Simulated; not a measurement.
# Rb chain started as a strip of triangles: period, moment and channels by functional

Aim: how far do the period, the moment and the conductance of the Rb chain started as a strip of triangles depend on the functional, the datasets and spin-orbit coupling, and at what cost?

Main program and level: unnamed code; DFT PBE, plane waves, PAW; relaxation of a chain's period, in the first sound run; inputs show where later runs differ.

Report form: the programs' logs are mostly left out.

### 1. Set-up

The cell holds 2 atoms: 2 Rb. Its edges and angles: a = 13.500 Å, b = 12.000 Å, c = 4.305 Å, α = 90.0°, β = 90.0°, γ = 90.0°. Vacuum lies along a and b. The structure's axis is c.

### 2. Relaxation of atoms and period, level PBE, cutoff 420 eV

Band widths follow the bond lengths, so the chain is relaxed first. The atoms and the third cell vector are free; the box across stays fixed as vacuum. Moments are seeded so that a magnetic state can form if it lies lower. A Fermi-Dirac smearing is set since the result may be a metal. The pressure printed is a third of the stress's trace over the whole box, vacuum included; only the stress along the axis is relaxed.

File input.yaml:

```yaml
crystal:
  lattice:
    - [13.5, 0.0, 0.0]
    - [0.0, 12.0, 0.0]
    - [0.0, 0.0, 4.3054]
  atoms:
    - { symbol: Rb, position: [0.363762963, 0.5, 0.0], spin: 0.5 }
    - { symbol: Rb, position: [0.636237037, 0.5, 0.5], spin: 0.5 }
magnetization:
  spin_polarized: true
kpoints:
  mp_grid: { grid: [1, 1, 19] }
scf:
  occupations: { method: fermi_dirac, width: 0.05 }
hamiltonian:
  xc: pbe
relax:
  cell: { fix: [a, b, alpha, beta, gamma] }
  max_steps: 60
```

Run with:

```sh
$ dft run input.yaml --threads 8 --pin off --max-ram 16384MiB --backend cpu --events-out ev --progress --plain --runs-dir out
```

Run time: 27 s. Hardware: 8 threads of Arm Neoverse V1, shared host; peak memory 1.1 GiB; 3.4 min of CPU time.

The steps of the relaxation:

```csv
step,energy less that of the first step (eV),largest force component (eV/Å),pressure (GPa),volume (Å³)
1,0.0000,0.2912,0.19,697.47
2,-0.0337,0.2345,0.16,702.62
3,-0.1189,0.0566,0.06,729.40
4,-0.1310,0.0104,0.02,743.67
5,-0.1334,0.0041,0.01,753.11
6,-0.1341,0.0103,0.00,759.72
7,-0.1343,0.0104,0.00,763.16
8,-0.1347,0.0062,0.00,768.51
9,-0.1348,0.0014,0.00,769.85
10*,-0.1348,0.0015,0.00,769.85
```

Relaxation steps marked * repeat the geometry before them on a plane-wave basis chosen anew for their cell, so energy and pressure can jump there.

The run keeps the 8 symmetry operations that it works with, so distortions that break them were not tested.

```csv
cell as run,before,after,change
c (Å),4.305,4.752,+10.4 %
```

The atoms that moved most (Å, along periodic axes as changes of fractional coordinates times the final cell, across vacuum about the mean position):

```csv
atom,dx,dy,dz,length
Rb1,-0.294,0.000,0.000,0.294
Rb2,0.294,0.000,0.000,0.294
```

Final coordinates:

```cif
data_structure
_symmetry_space_group_name_H-M 'P 1'
_symmetry_Int_Tables_number 1
_cell_length_a 13.5000
_cell_length_b 12.0000
_cell_length_c 4.7521
_cell_angle_alpha 90.000
_cell_angle_beta 90.000
_cell_angle_gamma 90.000
_cell_volume 769.85
loop_
_atom_site_label
_atom_site_type_symbol
_atom_site_fract_x
_atom_site_fract_y
_atom_site_fract_z
_atom_site_occupancy
Rb1 Rb 0.34198 0.50000 0.00000 1
Rb2 Rb 0.65802 0.50000 0.50000 1
```

This step gave:

```yaml
energy_at_zero_smearing: -6534.0373 eV
cell_length_along_the_wire: 4.752 Å
```

The cell's length comes to 4.752 Å with no moment.

### 3. The perfect wire, level PBE, k-mesh 1×1×17

This step: DFT PBE, plane waves, PAW; channels and complex bands of a perfect chain.

At the relaxed period the Bloch states of the perfect chain are found at each energy: those that move forward count the open channels, and those that decay describe how a disturbance dies away inside the wire itself. An energy step of 0.035 eV is under the 0.039 eV that the program asks for its thermal average at 300 K.

File input.yaml:

```yaml
crystal:
  lattice:
    - [13.5, 0.0, 0.0]
    - [0.0, 12.0, 0.0]
    - [0.0, 0.0, 4.7521370781]
  atoms:
    - { symbol: Rb, position: [0.341980635, 0.5, 0.0] }
    - { symbol: Rb, position: [0.658019365, 0.5, 0.5] }
kpoints:
  mp_grid: { grid: [1, 1, 17] }
  band_path: { path: ["Γ", Z], npoints: 60 }
scf:
  occupations: { method: fermi_dirac, width: 0.05 }
hamiltonian:
  xc: pbe
output:
  transmission:
    e_range: [-2, 2]
    de: 0.035
    kmesh: [1, 1]
    reduced_basis: true
    leads: [[0, 0]]
  dos: { projected: true, e_range: [-6, 4] }
  write_potential: true
  write_density: true
  volumetric_format: npy
  elf: true
```

Wall time 81 s (8 threads); peak memory 2 GiB.

This step gave:

```
energy at zero smearing                                  : -6534.0393 eV
channels at the energy nearest the Fermi level, one spin : 2
conductance of the lead as this run defines it           : 1.998 G₀
band gap                                                 : 0 eV
```

Open channels of the lead, one spin against energy, zero at the Fermi level:

```csv
energy (eV),"open channels of the lead, one spin"
-2.00,0
-1.90,0
-1.79,0
-1.69,0
-1.58,0
-1.48,0
-1.37,0
-1.23,0
-1.12,0
-1.02,1
-0.92,1
-0.81,1
-0.70,1
-0.60,1
-0.49,1
-0.39,1
-0.28,1
-0.18,1
-0.07,2
-0.01,2
0.07,2
0.17,2
0.28,2
0.38,2
0.48,2
0.59,2
0.69,2
0.80,2
0.91,4
1.01,4
1.11,4
1.22,2
1.36,4
1.47,4
1.57,5
1.68,4
1.78,4
1.89,5
1.99,3
```

The slowest values at each energy, most degenerate partners merged, listed up to 1.5 1/Å. The Im kz of the slowest decaying states by energy, zero at the Fermi level:

```csv
energy (eV),decay 1 (Å⁻¹),decay 2 (Å⁻¹),decay 3 (Å⁻¹),decay 4 (Å⁻¹)
-2.0000,0.412,0.543,0.870,0.946
-1.7550,0.357,0.511,0.837,0.910
-1.5100,0.288,0.475,0.802,0.872
-1.2650,0.190,0.435,0.767,0.832
-0.9850,0.381,0.723,0.779,0.786
-0.7400,0.324,0.681,0.729,0.743
-0.4950,0.250,0.635,0.675,0.699
-0.2500,0.133,0.582,0.614,0.653
-0.0050,0.520,0.546,0.604,0.679
0.2400,0.444,0.465,0.553,0.638
0.4850,0.345,0.363,0.498,0.595
0.7650,0.154,0.176,0.426,0.542
1.0100,0.351,0.471,0.476,0.493
1.2550,0.00511,0.254,0.371,0.399
1.5000,0.0668,0.217,0.303,0.373
1.7450,0.0583,0.155,0.292,0.461
```

Electronic bands along the path, in eV, zero at the Fermi level:

```csv
point,band 9,band 10,band 11,band 12,band 13
Γ,-1.08,-0.16,0.83,0.85,1.52
halfway,-0.56,0.38,1.12,1.13,1.84
Z,0.76,0.76,1.57,1.57,1.79
```

Valence density in the ca plane at fractional y = 0.500, with atoms of Rb within 0.2 Å of it. It is the smooth field of the valence electrons, not physical close to the nuclei.

Values in e/Å³, 24 rows by 14 columns, each cell a mean:
```
0.0 0.0 0.0 0.0 0.0 0.0 0.0 0.0 0.0 0.0 0.0 0.0 0.0 0.0
0.0 0.0 0.0 0.0 0.0 0.0 0.0 0.0 0.0 0.0 0.0 0.0 0.0 0.0
0.0 0.0 0.0 0.0 0.0 0.0 0.0 0.0 0.0 0.0 0.0 0.0 0.0 0.0
0.0 0.0 0.0 0.0 0.0 0.0 0.0 0.0 0.0 0.0 0.0 0.0 0.0 0.0
0.0 0.0 0.0 0.0 0.0 0.0 0.0 0.0 0.0 0.0 0.0 0.0 0.0 0.0
0.0 0.0 0.0 0.0 0.0 0.1 0.1 0.1 0.1 0.0 0.0 0.0 0.0 0.0
0.0 0.0 0.0 0.1 0.2 0.5 0.9 1.1 0.8 0.4 0.1 0.0 0.0 0.0
0.0 0.0 0.0 0.2 0.7 1.6 1.9 1.7 1.9 1.2 0.4 0.1 0.0 0.0
0.0 0.0 0.0 0.2 0.7 1.6 1.9 1.7 1.9 1.2 0.4 0.1 0.0 0.0
0.0 0.0 0.0 0.1 0.2 0.6 1.0 1.2 0.9 0.4 0.1 0.0 0.0 0.0
0.0 0.0 0.0 0.0 0.0 0.1 0.1 0.1 0.1 0.1 0.0 0.0 0.0 0.0
0.0 0.0 0.0 0.0 0.0 0.0 0.0 0.0 0.0 0.0 0.0 0.0 0.0 0.0
0.0 0.0 0.0 0.0 0.0 0.0 0.0 0.0 0.0 0.0 0.0 0.0 0.0 0.0
0.3 0.2 0.1 0.1 0.0 0.0 0.0 0.0 0.0 0.0 0.0 0.1 0.2 0.3
1.7 1.4 0.7 0.2 0.1 0.0 0.0 0.0 0.0 0.0 0.1 0.4 1.0 1.6
1.4 2.0 1.4 0.4 0.1 0.0 0.0 0.0 0.0 0.0 0.2 0.8 1.8 1.8
1.8 1.7 0.9 0.3 0.1 0.0 0.0 0.0 0.0 0.0 0.1 0.5 1.3 1.8
0.6 0.4 0.2 0.1 0.0 0.0 0.0 0.0 0.0 0.0 0.0 0.1 0.3 0.5
0.0 0.0 0.0 0.0 0.0 0.0 0.0 0.0 0.0 0.0 0.0 0.0 0.0 0.0
0.0 0.0 0.0 0.0 0.0 0.0 0.0 0.0 0.0 0.0 0.0 0.0 0.0 0.0
0.0 0.0 0.0 0.0 0.0 0.0 0.0 0.0 0.0 0.0 0.0 0.0 0.0 0.0
0.0 0.0 0.0 0.0 0.0 0.0 0.0 0.0 0.0 0.0 0.0 0.0 0.0 0.0
0.0 0.0 0.0 0.0 0.0 0.0 0.0 0.0 0.0 0.0 0.0 0.0 0.0 0.0
0.0 0.0 0.0 0.0 0.0 0.0 0.0 0.0 0.0 0.0 0.0 0.0 0.0 0.0
```
Columns run along c (4.8 Å), rows up along a (13.5 Å). Atoms in or near the plane, at fractional coordinates: Rb at (0.00, 0.34), Rb at (0.50, 0.66).

Electrostatic potential energy in the ca plane at fractional y = 0.500, with atoms of Rb within 0.2 Å of it. With pseudopotentials it is smooth inside the atoms' cores, unlike the true potential.

Values in eV, 24 rows by 14 columns, each cell a mean:
```
  1   1   1   1   1   1   1   1   1   1   1   1   1   1
  1   1   1   1   1   1   1   1   1   1   1   1   1   1
  1   1   1   1   1   1   1   1   1   1   1   1   1   1
  1   1   1   1   0   0   0   0   0   0   1   1   1   1
  1   1   0   0   0  -1  -1  -1  -1   0   0   0   1   1
  1   0   0  -1  -2  -3  -4  -4  -4  -2  -1   0   0   0
  0   0  -1  -3  -6 -13 -25 -30 -20 -10  -4  -2  -1   0
  0   0  -2  -5 -16 -49 -73 -74 -67 -33  -9  -3  -1   0
  0   0  -2  -5 -16 -51 -74 -75 -68 -34  -9  -3  -1   0
  1   0  -1  -2  -7 -15 -29 -34 -23 -11  -4  -2   0   0
  1   1   0   0  -2  -3  -4  -4  -4  -2  -1   0   0   1
  1   1   1   0   0   0   0   0   0   0   0   0   1   1
 -1  -1   0   0   0   1   1   1   1   1   0   0  -1  -1
 -9  -7  -4  -2  -1   0   1   1   1   0  -1  -3  -5  -8
-55 -41 -18  -6  -2   0   0   0   0  -1  -3 -10 -26 -50
-75 -73 -40 -10  -3  -1   0   0   0  -2  -5 -18 -58 -75
-66 -53 -24  -8  -3  -1   0   0   0  -1  -4 -12 -36 -61
-14 -10  -6  -3  -1   0   0   0   0  -1  -2  -4  -8 -12
 -2  -2  -1  -1   0   0   1   1   0   0   0  -1  -2  -2
  0   0   0   0   0   1   1   1   1   1   0   0   0   0
  0   0   1   1   1   1   1   1   1   1   1   1   1   0
  1   1   1   1   1   1   1   1   1   1   1   1   1   1
  1   1   1   1   1   1   1   1   1   1   1   1   1   1
  1   1   1   1   1   1   1   1   1   1   1   1   1   1
```
Columns run along c (4.8 Å; values clipped at the 3rd and 97th percentile), rows up along a (13.5 Å). Atoms in or near the plane, at fractional coordinates: Rb at (0.00, 0.34), Rb at (0.50, 0.66).

ELF in the ca plane at fractional y = 0.500, with atoms of Rb within 0.2 Å of it. It is the smooth field of the valence electrons, not physical close to the nuclei.

Values, 24 rows by 14 columns, each cell a mean:
```
0.00 0.00 0.00 0.00 0.00 0.00 0.00 0.00 0.00 0.00 0.00 0.00 0.00 0.00
0.09 0.10 0.10 0.11 0.12 0.13 0.14 0.14 0.13 0.13 0.12 0.11 0.10 0.10
0.50 0.50 0.49 0.47 0.45 0.43 0.41 0.41 0.42 0.43 0.46 0.48 0.49 0.50
0.75 0.71 0.60 0.44 0.30 0.22 0.18 0.17 0.19 0.24 0.35 0.51 0.65 0.73
0.77 0.63 0.37 0.16 0.08 0.06 0.06 0.06 0.06 0.06 0.10 0.23 0.48 0.71
0.65 0.39 0.13 0.06 0.11 0.24 0.36 0.39 0.31 0.18 0.08 0.08 0.22 0.53
0.47 0.20 0.08 0.18 0.53 0.77 0.84 0.85 0.83 0.70 0.37 0.11 0.10 0.32
0.36 0.14 0.11 0.42 0.80 0.83 0.55 0.37 0.70 0.86 0.69 0.23 0.09 0.23
0.38 0.15 0.10 0.41 0.80 0.83 0.52 0.33 0.68 0.86 0.68 0.23 0.09 0.24
0.53 0.26 0.09 0.17 0.50 0.75 0.83 0.83 0.81 0.68 0.34 0.10 0.13 0.38
0.67 0.49 0.23 0.09 0.10 0.20 0.31 0.34 0.27 0.15 0.08 0.13 0.33 0.59
0.39 0.39 0.36 0.29 0.20 0.14 0.11 0.11 0.12 0.16 0.24 0.33 0.38 0.39
0.08 0.08 0.09 0.15 0.28 0.44 0.54 0.56 0.51 0.38 0.21 0.11 0.08 0.08
0.59 0.50 0.31 0.12 0.09 0.24 0.53 0.64 0.41 0.15 0.08 0.19 0.40 0.55
0.77 0.84 0.80 0.49 0.14 0.11 0.32 0.47 0.21 0.09 0.25 0.66 0.83 0.81
0.15 0.60 0.86 0.72 0.25 0.09 0.23 0.36 0.14 0.11 0.45 0.82 0.81 0.38
0.64 0.80 0.84 0.61 0.19 0.09 0.25 0.39 0.16 0.09 0.35 0.75 0.85 0.73
0.77 0.71 0.52 0.23 0.08 0.12 0.38 0.53 0.25 0.08 0.11 0.36 0.61 0.75
0.19 0.15 0.09 0.06 0.10 0.30 0.60 0.71 0.48 0.20 0.07 0.06 0.11 0.17
0.06 0.07 0.09 0.17 0.34 0.57 0.74 0.78 0.68 0.47 0.25 0.13 0.08 0.06
0.27 0.30 0.35 0.45 0.56 0.64 0.69 0.70 0.67 0.61 0.51 0.40 0.33 0.28
0.36 0.36 0.36 0.35 0.35 0.34 0.34 0.34 0.34 0.35 0.35 0.36 0.36 0.36
0.05 0.05 0.05 0.04 0.04 0.03 0.03 0.03 0.03 0.04 0.04 0.04 0.05 0.05
0.00 0.00 0.00 0.00 0.00 0.00 0.00 0.00 0.00 0.00 0.00 0.00 0.00 0.00
```
Columns run along c (4.8 Å), rows up along a (13.5 Å). Atoms in or near the plane, at fractional coordinates: Rb at (0.00, 0.34), Rb at (0.50, 0.66).

By hand: the program gives 9.5545 × 10^13 S/m² over the cell's cross-section of 162.00 Å² = 1.620 × 10^-18 m², so one cell conducts 1.548 × 10^-4 S. Divided by G0 = 2e²/h = 7.748 × 10^-5 S this is 2.00 G0, a resistance of 6.46 kΩ.

At the computed energy nearest the Fermi level there are 2 channels a spin, and the thermal average gives 2.00 G₀.

### 4. The relaxed wire

This step: DFT LDA, plane waves, PAW; relaxation of a chain's period.

The relaxation is repeated under another functional. LDA has no gradient terms and tends to overbind, so it marks the short end of the likely bond lengths.

File input.yaml:

```yaml
crystal:
  lattice:
    - [13.5, 0.0, 0.0]
    - [0.0, 12.0, 0.0]
    - [0.0, 0.0, 4.3054]
  atoms:
    - { symbol: Rb, position: [0.363762963, 0.5, 0.0], spin: 0.5 }
    - { symbol: Rb, position: [0.636237037, 0.5, 0.5], spin: 0.5 }
magnetization:
  spin_polarized: true
kpoints:
  mp_grid: { grid: [1, 1, 19] }
scf:
  occupations: { method: fermi_dirac, width: 0.05 }
hamiltonian:
  xc: lda
relax:
  cell: { fix: [a, b, alpha, beta, gamma] }
  max_steps: 60
```

The job ended after 12 s (8 threads; peak memory 0.97 GiB).

Relaxation path:

```csv
step,energy less that of the first step (eV),largest force component (eV/Å),pressure (GPa),volume (Å³)
1,0.0000,0.1883,0.10,697.47
2,-0.0125,0.1566,0.09,699.67
3,-0.0462,0.0332,0.02,711.88
4,-0.0485,0.0080,0.01,715.78
5,-0.0487,0.0001,0.00,717.35
6*,-0.0488,0.0001,0.00,717.35
```

Relaxation steps marked * repeat the geometry before them on a plane-wave basis chosen anew for their cell, so energy and pressure can jump there.

Forces are held to the 8 operations that the run works with; a distortion that breaks them can't arise in this run.

```csv
cell as run,before,after,change
c (Å),4.305,4.428,+2.8 %
```

The atoms that moved most (Å, along periodic axes as changes of fractional coordinates times the final cell, across vacuum about the mean position):

```csv
atom,dx,dy,dz,length
Rb1,-0.241,0.000,0.000,0.241
Rb2,0.241,0.000,0.000,0.241
```

The relaxed structure:

```cif
data_structure
_symmetry_space_group_name_H-M 'P 1'
_symmetry_Int_Tables_number 1
_cell_length_a 13.5000
_cell_length_b 12.0000
_cell_length_c 4.4281
_cell_angle_alpha 90.000
_cell_angle_beta 90.000
_cell_angle_gamma 90.000
_cell_volume 717.35
loop_
_atom_site_label
_atom_site_type_symbol
_atom_site_fract_x
_atom_site_fract_y
_atom_site_fract_z
_atom_site_occupancy
Rb1 Rb 0.34588 0.50000 0.00000 1
Rb2 Rb 0.65412 0.50000 0.50000 1
```

The cell's length comes to 4.428 Å, -6.8 % against the first run, with no moment.

### 5. The perfect wire, level LDA, k-mesh 1×1×19

This step: DFT LDA, plane waves, PAW; channels and complex bands of a perfect chain.

The channels are counted again under LDA, at the period that it gave.

File input.yaml:

```yaml
crystal:
  lattice:
    - [13.5, 0.0, 0.0]
    - [0.0, 12.0, 0.0]
    - [0.0, 0.0, 4.4280749549]
  atoms:
    - { symbol: Rb, position: [0.345880924, 0.5, 0.0] }
    - { symbol: Rb, position: [0.654119076, 0.5, 0.5] }
kpoints:
  mp_grid: { grid: [1, 1, 19] }
  band_path: { path: ["Γ", Z], npoints: 60 }
scf:
  occupations: { method: fermi_dirac, width: 0.05 }
hamiltonian:
  xc: lda
output:
  transmission:
    e_range: [-2, 2]
    de: 0.035
    kmesh: [1, 1]
    reduced_basis: true
    leads: [[0, 0]]
  dos: { projected: true, e_range: [-6, 4] }
```

Wall time 75 s (8 threads); peak memory 1.9 GiB.

Open channels of the lead, one spin against energy, zero at the Fermi level:

```csv
energy (eV),"open channels of the lead, one spin"
-1.405,0
-1.195,1
-0.985,1
-0.810,1
-0.600,1
-0.390,1
-0.215,2
-0.005,2
0.205,2
0.415,2
0.590,2
0.800,2
1.010,4
1.185,4
1.395,2
1.605,5
1.815,4
```

At the computed energy nearest the Fermi level there are 2 channels a spin, and the thermal average gives 2.00 G₀.

### 6. Relaxing the period

This step: DFT PBEsol, plane waves, PAW; relaxation of a chain's period.

The relaxation is repeated under another functional. PBEsol weakens PBE's gradient terms and usually lands between LDA and PBE.

File input.yaml:

```yaml
crystal:
  lattice:
    - [13.5, 0.0, 0.0]
    - [0.0, 12.0, 0.0]
    - [0.0, 0.0, 4.3054]
  atoms:
    - { symbol: Rb, position: [0.363762963, 0.5, 0.0], spin: 0.5 }
    - { symbol: Rb, position: [0.636237037, 0.5, 0.5], spin: 0.5 }
magnetization:
  spin_polarized: true
kpoints:
  mp_grid: { grid: [1, 1, 19] }
scf:
  occupations: { method: fermi_dirac, width: 0.05 }
hamiltonian:
  xc: pbesol
relax:
  cell: { fix: [a, b, alpha, beta, gamma] }
  max_steps: 60
```

Wall time 28 s (8 threads); peak memory 1.1 GiB; 3.4 min of CPU time.

Step by step:

```csv
step,energy less that of the first step (eV),largest force component (eV/Å),pressure (GPa),volume (Å³)
1,0.0000,0.2520,0.16,697.47
2,-0.0248,0.2052,0.14,701.68
3,-0.0908,0.0423,0.04,725.80
4,-0.0977,0.0060,0.02,736.44
5,-0.0989,0.0078,0.00,742.88
6,-0.0992,0.0104,0.00,745.89
7,-0.0996,0.0105,0.00,751.39
8,-0.0999,0.0059,0.00,755.81
9,-0.1000,0.0010,0.00,756.96
10*,-0.1001,0.0010,0.00,756.96
```

Relaxation steps marked * repeat the geometry before them on a plane-wave basis chosen anew for their cell, so energy and pressure can jump there.

The run keeps the 8 symmetry operations that it works with, so distortions that break them were not tested.

```csv
cell as run,before,after,change
c (Å),4.305,4.673,+8.5 %
```

The atoms that moved most (Å, along periodic axes as changes of fractional coordinates times the final cell, across vacuum about the mean position):

```csv
atom,dx,dy,dz,length
Rb1,-0.260,0.000,0.000,0.260
Rb2,0.260,0.000,0.000,0.260
```

The relaxed structure:

```xyz
2
Lattice="13.5000 0.0000 0.0000 0.0000 12.0000 0.0000 0.0000 0.0000 4.6726" Properties=species:S:1:pos:R:3
Rb    4.6503    6.0000    0.0000
Rb    8.8497    6.0000    2.3363
```

The cell's length comes to 4.673 Å, -1.7 % against the first run, with no moment.

The cell grew by 8.5 % in its periodic edges. From the first step to the last the energy fell by 0.100 eV, across changes of basis, and the largest move was 0.26 Å (Rb1 and 1 other atom alike).

### 7. Bands of the perfect wire, level PBEsol, k-mesh 1×1×18

This step: DFT PBEsol, plane waves, PAW; channels and complex bands of a perfect chain.

The channels are counted again under PBEsol, at the period that it gave.

File input.yaml:

```yaml
crystal:
  lattice:
    - [13.5, 0.0, 0.0]
    - [0.0, 12.0, 0.0]
    - [0.0, 0.0, 4.6726082317]
  atoms:
    - { symbol: Rb, position: [0.344467055, 0.5, 0.0] }
    - { symbol: Rb, position: [0.655532945, 0.5, 0.5] }
kpoints:
  mp_grid: { grid: [1, 1, 18] }
  band_path: { path: ["Γ", Z], npoints: 60 }
scf:
  occupations: { method: fermi_dirac, width: 0.05 }
hamiltonian:
  xc: pbesol
output:
  transmission:
    e_range: [-2, 2]
    de: 0.035
    kmesh: [1, 1]
    reduced_basis: true
    leads: [[0, 0]]
  dos: { projected: true, e_range: [-6, 4] }
```

It took 83 s on 8 threads; peak memory 2.1 GiB; 8.1 min of CPU time.

Table of open channels of the lead, one spin by energy, zero at the Fermi level:

energy (eV), open channels of the lead, one spin and a bar:
```
   -1.195       0.00 
   -0.985       1.00 #####
   -0.810       1.00 #####
   -0.600       1.00 #####
   -0.390       1.00 #####
   -0.215       1.00 #####
   -0.005       2.00 ##########
    0.205       2.00 ##########
    0.415       2.00 ##########
    0.590       2.00 ##########
    0.800       2.00 ##########
    1.010       4.00 ####################
    1.185       4.00 ####################
    1.395       4.00 ####################
    1.605       6.00 ##############################
    1.815       4.00 ####################
```

At the computed energy nearest the Fermi level there are 2 channels a spin, and the thermal average gives 2.00 G₀.

(Continued in part 2 of 2.)

[Logs are printed without paths, hosts, clocks, repeated set-up lines and the standing remarks that a program may print on its own settings, such as how far it seeks lower states.]

[Hosts, paths, dates, database ids (printed as entryN), source tags and the programs' standing remarks are cut or masked in the printed files.]
